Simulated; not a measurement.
# From PBE to G0W0: MoSi2N4/MoSi2N4 (MoSi2N4 type bilayer)

Wanted: the fundamental gap of MoSi2N4/MoSi2N4 (MoSi2N4 type bilayer) with a many-body correction, and what it costs.

Calculated with an electronic-structure code; PBE, then G0W0 on it, plane waves, PAW.

## 1. The structure

The cell holds 14 atoms: 2 Mo, 8 N and 4 Si. Cell: a = 2.910 Å, b = 2.910 Å, c = 61.400 Å, α = 90.0°, β = 90.0°, γ = 120.0°. Regions: layer 1 (MoSi2N4), 7 atoms (1 Mo, 4 N and 2 Si); layer 2 (MoSi2N4), 7 atoms (1 Mo, 4 N and 2 Si). Vacuum lies along c.

Coordinates:

```cif
data_structure
_symmetry_space_group_name_H-M 'P 1'
_symmetry_Int_Tables_number 1
_cell_length_a 2.9100
_cell_length_b 2.9100
_cell_length_c 61.4000
_cell_angle_alpha 90.000
_cell_angle_beta 90.000
_cell_angle_gamma 120.000
_cell_volume 450.28
loop_
_atom_site_label
_atom_site_type_symbol
_atom_site_fract_x
_atom_site_fract_y
_atom_site_fract_z
_atom_site_occupancy
Mo1 Mo 0.00000 0.00000 0.41775 1
N2 N 0.33333 0.66667 0.43811 1
N3 N 0.33333 0.66667 0.39739 1
Si4 Si 0.33333 0.66667 0.46661 1
Si5 Si 0.33333 0.66667 0.36889 1
N6 N 0.66667 0.33333 0.47476 1
N7 N 0.66667 0.33333 0.36075 1
Mo8 Mo 0.33333 0.66667 0.58225 1
N9 N 0.00000 0.00000 0.60261 1
N10 N 0.00000 0.00000 0.56189 1
Si11 Si 0.00000 0.00000 0.63111 1
Si12 Si 0.00000 0.00000 0.53339 1
N13 N 0.66667 0.33333 0.63925 1
N14 N 0.66667 0.33333 0.52524 1
```

The start is a generated structure, not a measured one. At the settings of the band run the largest force is still 0.13 eV/Å. The Coulomb interaction is cut off across the vacuum.

## 2. Relaxation

Gaps follow bond lengths, so the structure is brought to rest first.

This step: DFT, PBE-D3(BJ), plane waves, PAW; PAW set soft_1.

Input file input.yaml:

```yaml
crystal:
  lattice:
    - [2.91, 0.0, 0.0]
    - [-1.455, 2.520133925, 0.0]
    - [0.0, 0.0, 61.4]
  atoms:
    - { symbol: Mo, position: [0.0, 0.0, 0.417752443] }
    - { symbol: "N", position: [0.3333333333, 0.6666666667, 0.4381107492] }
    - { symbol: "N", position: [0.3333333333, 0.6666666667, 0.3973941368] }
    - { symbol: Si, position: [0.3333333333, 0.6666666667, 0.4666123779] }
    - { symbol: Si, position: [0.3333333333, 0.6666666667, 0.3688925081] }
    - { symbol: "N", position: [0.6666666667, 0.3333333333, 0.4747557003] }
    - { symbol: "N", position: [0.6666666667, 0.3333333333, 0.3607491857] }
    - { symbol: Mo, position: [0.3333333333, 0.6666666667, 0.582247557] }
    - { symbol: "N", position: [0.0, 0.0, 0.6026058632] }
    - { symbol: "N", position: [0.0, 0.0, 0.5618892508] }
    - { symbol: Si, position: [0.0, 0.0, 0.6311074919] }
    - { symbol: Si, position: [0.0, 0.0, 0.5333876221] }
    - { symbol: "N", position: [0.6666666667, 0.3333333333, 0.6392508143] }
    - { symbol: "N", position: [0.6666666667, 0.3333333333, 0.5252442997] }
  periodic: [true, true, false]
kpoints:
  mp_grid: { grid: [9, 9, 1] }
hamiltonian:
  xc: pbe
  dispersion: d3bj
  pseudopotentials: { kind: paw, paw: { folder: soft_1 } }
scf:
  occupations: { method: fermi_dirac, width: 0.02 }
relax:
  f_tol: 0.01
  max_steps: 100
  cell: {}
```

The run is started by

```
dft run input.yaml --threads 8 --pin off --max-ram 17510MiB --backend cpu --events-out ev --progress --plain --runs-dir out
```

Numbers of over 12 decimals in the logs are rounded to 6 here.

Output:

```text
Engine: dft, aarch64-unknown-linux-gnu
Pseudopotentials: kind: paw
Pseudopotential: Mo, paw, valence charge 14, recommended cutoff 420 eV (normal), soft_1/Mo.paw
Pseudopotential: N, paw, valence charge 5, recommended cutoff 420 eV (normal), soft_1/N.paw
Pseudopotential: Si, paw, valence charge 4, recommended cutoff 420 eV (normal), soft_1/Si.paw
Functional definition: PBE
  parameter kappa = 0.804
  parameter beta = 0.066725
  exchange = pbe_x(kappa = kappa, mu = beta*pi^2/3)
  correlation = pbe_c(beta = beta)
Crystal: 14 atoms, lattice volume = 450.282 Å³
Basis set: ecut = 420 eV, 8761 PW (Γ), exchange–correlation on 40×40×864 points (8 copies of the dense FFT grid, shifted against one another)
Bands: 56, of which v1, the nominal top of the filled ones, is band 42 counted from 1 (41 counted from 0)
Symmetry: 12 space group operations
Space group: P-3m1 (ITA 164), of the structure as read, at distance tolerance 7.7e-5 Å
k-points: 12 of 81
Non-local potential: Mo, projectors of the file, l = 0: 3, l = 1: 2, l = 2: 2, l = 3: 1
Non-local potential: N, projectors of the file, l = 0: 2, l = 1: 2, l = 2: 1
Non-local potential: Si, projectors of the file, l = 0: 2, l = 1: 2, l = 2: 1
PAW form: soft (Blöchl's): semilocal exchange-correlation on the pseudo side does not see the compensation charge
PAW one-centre angular grid: Mo, 590 points (default); XC on 64 Gauss nodes
PAW one-centre angular grid: N, 110 points (default); XC on 64 Gauss nodes
PAW one-centre angular grid: Si, 110 points (default); XC on 64 Gauss nodes
Initial density: superposition of atomic densities (neutral atoms: chi_scale 0, normalization atom)
Initial wavefunctions: pseudopotential atomic-orbital guess
Functional: x = pbe(κ = 0.804, μ = 0.219515), c = pbe(β = 0.066725)
SCF iter   1: F=—  HF=-15563.516249 eV  |F-HF|=—  |Δ(HF+E_count)|=         —  Δρ=1.17e-1  dr2=7.35e1  ethr=3.10e-3  ⟨swp⟩=13.5  Hψ=5217  notcnv=0  defer=18
preconditioner: auto → Resta (q_TF=auto, 2.062 Å⁻¹)  ε∞=2.1  [insulator: Δε(μ)=1.902 eV  Ē_g=13.573 eV  σ=0.020 eV  W_gap=1.00  n_scr=40 (ndim 8)  ℏωp=14.4 eV  f_vac=0.661  D(μ)=0.00/eV (n_scr^D=0)  ε∞_Penn≈2.1  vacuum switching on, ρ_ref=1.3e-2 e/Å³]
SCF iter   2: F=—  HF=-15549.093624 eV  |F-HF|=—  |Δ(HF+E_count)|=    1.44e1  Δρ=7.22e-2  dr2=3.62e1  ethr=3.10e-3  ⟨swp⟩=6.4  Hψ=2570  notcnv=0  defer=80
SCF iter   3: F=—  HF=-15544.617154 eV  |F-HF|=—  |Δ(HF+E_count)|=    4.48e0  Δρ=2.59e-2  dr2=3.51e0  ethr=3.10e-3  ⟨swp⟩=4.9  Hψ=1864  notcnv=0  defer=86
SCF iter   4: F=—  HF=-15544.022112 eV  |F-HF|=—  |Δ(HF+E_count)|=   5.95e-1  Δρ=1.15e-2  dr2=3.62e-1  ethr=3.10e-3  ⟨swp⟩=2.8  Hψ=1032  notcnv=0  defer=88
SCF iter   5: F=—  HF=-15544.069099 eV  |F-HF|=—  |Δ(HF+E_count)|=   4.70e-2  Δρ=5.21e-3  dr2=1.73e-1  ethr=4.31e-4  ⟨swp⟩=3.2  Hψ=1416  notcnv=0  defer=88
SCF iter   6: F=—  HF=-15544.042732 eV  |F-HF|=—  |Δ(HF+E_count)|=   2.64e-2  Δρ=2.26e-3  dr2=3.66e-2  ethr=2.06e-4  ⟨swp⟩=2.9  Hψ=1166  notcnv=0  defer=88
SCF iter   7: F=—  HF=-15544.044011 eV  |F-HF|=—  |Δ(HF+E_count)|=   1.28e-3  Δρ=1.19e-3  dr2=3.06e-2  ethr=4.36e-5  ⟨swp⟩=4.3  Hψ=1462  notcnv=0  defer=88
SCF iter   8: F=—  HF=-15544.040490 eV  |F-HF|=—  |Δ(HF+E_count)|=   3.52e-3  Δρ=3.88e-4  dr2=1.87e-3  ethr=3.64e-5  ⟨swp⟩=3.6  Hψ=1120  notcnv=0  defer=88
SCF iter   9: F=—  HF=-15544.040564 eV  |F-HF|=—  |Δ(HF+E_count)|=   7.46e-5  Δρ=1.67e-4  dr2=2.16e-4  ethr=2.23e-6  ⟨swp⟩=3.5  Hψ=1496  notcnv=0  defer=88
SCF iter  10: F=—  HF=-15544.040533 eV  |F-HF|=—  |Δ(HF+E_count)|=   3.17e-5  Δρ=7.91e-5  dr2=4.29e-5  ethr=2.57e-7  ⟨swp⟩=2.9  Hψ=1125  notcnv=0  defer=88
SCF iter  11: F=—  HF=-15544.040594 eV  |F-HF|=—  |Δ(HF+E_count)|=   6.15e-5  Δρ=2.72e-5  dr2=3.36e-6  ethr=5.11e-8  ⟨swp⟩=3.9  Hψ=1507  notcnv=0  defer=88
SCF iter  12: F=—  HF=-15544.040594 eV  |F-HF|=—  |Δ(HF+E_count)|=   3.33e-7  Δρ=4.76e-6  dr2=1.02e-7  ethr=4.00e-9  ⟨swp⟩=3.4  Hψ=1363  notcnv=0  defer=88
SCF iter  13: F=-15544.040594 eV  HF=-15544.040594 eV  |F-HF|=1.69e-8  |Δ(HF+E_count)|=   3.66e-8  Δρ=2.38e-6  dr2=2.88e-8  ethr=1.19e-10  ⟨swp⟩=7.3  Hψ=3285  notcnv=0
SCF 1 converged in 13 iterations: F = -15544.040594 eV  dr2 = 2.88e-8
  greatest PAW one-centre occupation: 0.999 electrons in one spin orbital (limit 2), on the Mo atom at site 7 (counted from 0), in its partial waves of l = 0
relax step   1: F+E_penalty+E_count = -15544.04059390 eV  Δ(F+E_penalty+E_count) = +0.000e0 eV  max|allowed force component| = 3.540e-1 eV/Å  Δτ_max = 0.0000 Å  P = -8.963 N/m  Ω = 450.282 Å³  fix = [c, alpha, beta]  reactions: c +0.000 N/m  (13 SCF iters, dr2 threshold 1.00e-7 eV, accepted)
[... from here on, the SCF cycles and remarks between the steps are left out ...]
relax step   2: F+E_penalty+E_count = -15544.08874803 eV  Δ(F+E_penalty+E_count) = -4.815e-2 eV  max|allowed force component| = 2.310e-1 eV/Å  Δτ_max = 0.1948 Å  P = -2.009 N/m  Ω = 446.766 Å³  energy of the carried Pulay correction = +1.859e-3 eV  fix = [c, alpha, beta]  reactions: c -0.000 N/m  (10 SCF iters, dr2 threshold 1.40e-6 eV, accepted)
relax step   3: F+E_penalty+E_count = -15544.09523436 eV  Δ(F+E_penalty+E_count) = -6.486e-3 eV  max|allowed force component| = 7.178e-2 eV/Å  Δτ_max = 0.0310 Å  P = -0.306 N/m  Ω = 445.307 Å³  energy of the carried Pulay correction = +2.634e-3 eV  fix = [c, alpha, beta]  reactions: c -0.000 N/m  (8 SCF iters, dr2 threshold 1.40e-6 eV, accepted)
relax step   4: F+E_penalty+E_count = -15544.09428553 eV  Δ(F+E_penalty+E_count) = +9.488e-4 eV  max|allowed force component| = 1.734e-1 eV/Å  Δτ_max = 0.0256 Å  P = -0.434 N/m  Ω = 445.413 Å³  energy of the carried Pulay correction = +2.578e-3 eV  fix = [c, alpha, beta]  (8 SCF iters, dr2 threshold 3.22e-7 eV, rejected (line search))
relax step   5: F+E_penalty+E_count = -15544.09599283 eV  Δ(F+E_penalty+E_count) = -7.585e-4 eV  max|allowed force component| = 4.938e-3 eV/Å  Δτ_max = 0.0125 Å  P = -0.009 N/m  Ω = 445.086 Å³  energy of the carried Pulay correction = +2.752e-3 eV  fix = [c, alpha, beta]  reactions: c -0.000 N/m  (12 SCF iters, accepted)
relax step   6: F+E_penalty+E_count = -15544.09625773 eV  Δ(F+E_penalty+E_count) = -2.649e-4 eV  max|allowed force component| = 1.535e-2 eV/Å  Δτ_max = 0.0169 Å  P = +0.049 N/m  Ω = 445.040 Å³  energy of the carried Pulay correction = +2.776e-3 eV  fix = [c, alpha, beta]  reactions: c +0.000 N/m  (13 SCF iters, accepted)
relax step   7: F+E_penalty+E_count = -15544.09625227 eV  Δ(F+E_penalty+E_count) = +5.457e-6 eV  max|allowed force component| = 3.167e-3 eV/Å  Δτ_max = 0.0038 Å  P = +0.003 N/m  Ω = 445.084 Å³  energy of the carried Pulay correction = +2.753e-3 eV  fix = [c, alpha, beta]  reactions: c +0.000 N/m  (7 SCF iters, dr2 threshold 1.47e-8 eV, accepted)
relax step   8: F+E_penalty+E_count = -15544.09374807 eV  Δ(F+E_penalty+E_count) = +2.504e-3 eV  max|allowed force component| = 3.233e-3 eV/Å  Δτ_max = 0.0000 Å  P = -0.075 N/m  Ω = 445.084 Å³  fix = [c, alpha, beta]  reactions: c -0.000 N/m  stress off target by 7.52e-2 N/m on what of the cell is left free  SCF on the basis re-selected at this cell (its energy is not comparable with the rows above)  (8 SCF iters)
relax step   9: F+E_penalty+E_count = -15544.09377034 eV  Δ(F+E_penalty+E_count) = -2.227e-5 eV  max|allowed force component| = 8.242e-4 eV/Å  Δτ_max = 0.0001 Å  P = -0.007 N/m  Ω = 445.046 Å³  energy of the carried Pulay correction = +2.042e-5 eV  fix = [c, alpha, beta]  reactions: c -0.000 N/m  (6 SCF iters, dr2 threshold 1.93e-9 eV, accepted)
relax step  10: F+E_penalty+E_count = -15544.09372995 eV  Δ(F+E_penalty+E_count) = +4.038e-5 eV  max|allowed force component| = 8.245e-4 eV/Å  Δτ_max = 0.0000 Å  P = -0.007 N/m  Ω = 445.046 Å³  fix = [c, alpha, beta]  reactions: c -0.000 N/m  stress off target by 7.35e-3 N/m on what of the cell is left free  SCF on the basis re-selected at this cell (its energy is not comparable with the rows above)  (8 SCF iters)
basis re-selected at this cell: Δ(F+E_penalty+E_count) = +4.038e-5 eV, ΔP = -0.000 N/m vs the last step (what re-selecting the basis moved, of the pressure what is left beyond the Pulay correction that the steps carried, after the strain that the cell walked since its last selection, with what the two solves' SCF thresholds leave and, on support functions, any second-order correction that the steps lacked; it is no m [...]
SCF converged after 8 iterations
Free energy (F): -15544.093730 eV
Harris-Foulkes:  -15544.093730 eV  (|F-HF|=3.55e-10)
Internal energy: -15544.093730 eV  (E = F + TS)
E sigma→0 (E₀):  -15544.093730 eV
Fermi energy:    -4.483705 eV
--- Per-component energies (eV) ---
  E_band       = -1629.439746
  E_kinetic    = 2075.250135
  E_local      = -785209.231109  (includes V_loc(G=0)·N_el)
  E_nonlocal   = 656.477149
  E_hartree    = 391291.274403
  E_xc         = -1064.068930
  E_vxc        = -1247.011250  (∫ρ·V_xc dr)
  E_paw        = -9494.513584  (= ΣΔE_a)
  E_vpaw       = -487.481110  (= ΣTr[D̂ρ^β])
  E_aug_tail   = 0.007224  (compensation charges beyond the density's cutoff)
  E_ewald      = 386204.621266
  E_disp       = -3.910284  (pairwise vdW)
  E_smearing   = -0.000000  (= −TS)
  E_closure    = -0.000000  (closes the sum)
  Σ components = -15544.093730   (vs F -15544.093730, Δ=0.00e0)
--- Forces (eV/Å), atoms counted from 1 ---
  atom   1  Mo     0.00000000     0.00000000    -0.00006678
  atom   2  N     -0.00000000     0.00000000    -0.00042530
  atom   3  N     -0.00000000     0.00000000     0.00030368
  atom   4  Si     0.00000000     0.00000000     0.00082447
  atom   5  Si     0.00000000     0.00000000    -0.00013044
  atom   6  N      0.00000000    -0.00000000    -0.00061907
  atom   7  N      0.00000000    -0.00000000     0.00008282
  atom   8  Mo     0.00000000    -0.00000000     0.00006678
  atom   9  N      0.00000000    -0.00000000    -0.00030368
  atom  10  N      0.00000000    -0.00000000     0.00042530
  atom  11  Si     0.00000000    -0.00000000     0.00013044
  atom  12  Si     0.00000000    -0.00000000    -0.00082447
  atom  13  N     -0.00000000     0.00000000    -0.00008282
  atom  14  N     -0.00000000     0.00000000     0.00061907
  max |Σ_I F_I| component: 7.40e-17 eV/Å
--- 2D stress c σ (N/m, compression-positive) ---
       -0.007348      -0.000000      -0.000000
        0.000000      -0.007348      -0.000000
       -0.000000      -0.000000      -0.000000
  P = ½ c Tr σ = -0.0073 N/m
--- Relaxed structure (8 steps of the walk, 7 accepted, 2 SCFs on fresh bases) ---
  F+E_penalty+E_count = -15544.09372995 eV   max|allowed force component| = 8.245e-4 eV/Å   (the final SCF, on the basis selected at the relaxed cell)
  cell:  # Å, volume = 445.0457 Å³
    - [2.893029, 0.0, 0]
    - [-1.446514, 2.505437, 0]
    - [0, 0, 61.4]
  atoms:
    - { symbol: Mo, position: [-2.907726969254438e-17, -3.870675509668483e-18, 0.415808] }
    - { symbol: N, position: [0.333333, 0.666667, 0.436051] }
    - { symbol: N, position: [0.333333, 0.666667, 0.395557] }
    - { symbol: Si, position: [0.333333, 0.666667, 0.464376] }
    - { symbol: Si, position: [0.333333, 0.666667, 0.367219] }
    - { symbol: N, position: [0.666667, 0.333333, 0.472663] }
    - { symbol: N, position: [0.666667, 0.333333, 0.358896] }
    - { symbol: Mo, position: [0.333333, 0.666667, 0.584192] }
    - { symbol: N, position: [-2.907726969254443e-17, -3.870675509668569e-18, 0.604443] }
    - { symbol: N, position: [-2.90772696925444e-17, -3.870675509668543e-18, 0.563949] }
    - { symbol: Si, position: [-2.9077269692544415e-17, -3.8706755096685775e-18, 0.632781] }
    - { symbol: Si, position: [-2.907726969254441e-17, -3.870675509668576e-18, 0.535624] }
    - { symbol: N, position: [0.666667, 0.333333, 0.641104] }
    - { symbol: N, position: [0.666667, 0.333333, 0.527337] }
```

The job ended after 28 s (8 threads of Arm Neoverse V2, shared host; peak memory 1.5 GiB; 3.5 min of CPU time).

The steps of the relaxation:

| step | energy less that of the first step (eV) | largest force component (eV/Å) | volume (Å³) |
| --- | --- | --- | --- |
| 1 | 0.0000 | 0.3540 | 450.28 |
| 2 | -0.0482 | 0.2310 | 446.77 |
| 3 | -0.0546 | 0.0718 | 445.31 |
| 4 | -0.0537 | 0.1734 | 445.41 |
| 5 | -0.0554 | 0.0049 | 445.09 |
| 6 | -0.0557 | 0.0153 | 445.04 |
| 7 | -0.0557 | 0.0032 | 445.08 |
| 8* | -0.0532 | 0.0032 | 445.08 |
| 9 | -0.0532 | 0.0008 | 445.05 |
| 10* | -0.0531 | 0.0008 | 445.05 |

Relaxation steps marked * repeat the geometry before them on a plane-wave basis chosen anew for their cell, so energy and pressure can jump there. Relaxation step 4 was tried and not accepted.

Forces are held to the 12 operations that the run works with; a distortion that breaks them can't arise in this run.

| cell as run | before | after | change |
| --- | --- | --- | --- |
| a (Å) | 2.910 | 2.893 | -0.6 % |
| b (Å) | 2.910 | 2.893 | -0.6 % |

The atoms that moved most (Å, along periodic axes as changes of fractional coordinates times the final cell, across vacuum about the mean position):

| atom | dx | dy | dz | length |
| --- | --- | --- | --- | --- |
| Si12 | 0.000 | 0.000 | 0.137 | 0.137 |
| Si4 | 0.000 | 0.000 | -0.137 | 0.137 |
| N6 | 0.000 | 0.000 | -0.129 | 0.129 |
| N14 | 0.000 | 0.000 | 0.129 | 0.129 |
| N10 | 0.000 | 0.000 | 0.126 | 0.126 |
| N2 | 0.000 | 0.000 | -0.126 | 0.126 |
| Mo8 | 0.000 | 0.000 | 0.119 | 0.119 |
| Mo1 | 0.000 | 0.000 | -0.119 | 0.119 |

Final coordinates:

```xyz
14
Lattice="2.8930 0.0000 0.0000 -1.4465 2.5054 0.0000 0.0000 0.0000 61.4000" Properties=species:S:1:pos:R:3
Mo    0.0000    0.0000   25.5306
N     0.0000    1.6703   26.7735
N     0.0000    1.6703   24.2872
Si    0.0000    1.6703   28.5127
Si    0.0000    1.6703   22.5473
N     1.4465    0.8351   29.0215
N     1.4465    0.8351   22.0362
Mo    0.0000    1.6703   35.8694
N     0.0000    0.0000   37.1128
N     0.0000    0.0000   34.6265
Si    0.0000    0.0000   38.8527
Si    0.0000    0.0000   32.8873
N     1.4465    0.8351   39.3638
N     1.4465    0.8351   32.3785
```

(Continued in part 2 of 3.)

[Paths, hosts, dates, memory and timing lines, banners, echoed tables and standing remarks are left out of the program output.]

[Logs are printed without paths, hosts, clocks, repeated set-up lines and the standing remarks that a program may print on its own settings, such as how far it seeks lower states.]

[Runs of the session that timed out or met a known fault of the program may be left out.]

[Cells called generated may have been cut or substituted from an entry of the Crystallography Open Database or the Materials Project.]

[Hosts, paths, dates, database ids (printed as entryN), source tags and the programs' standing remarks are cut or masked in the printed files.]
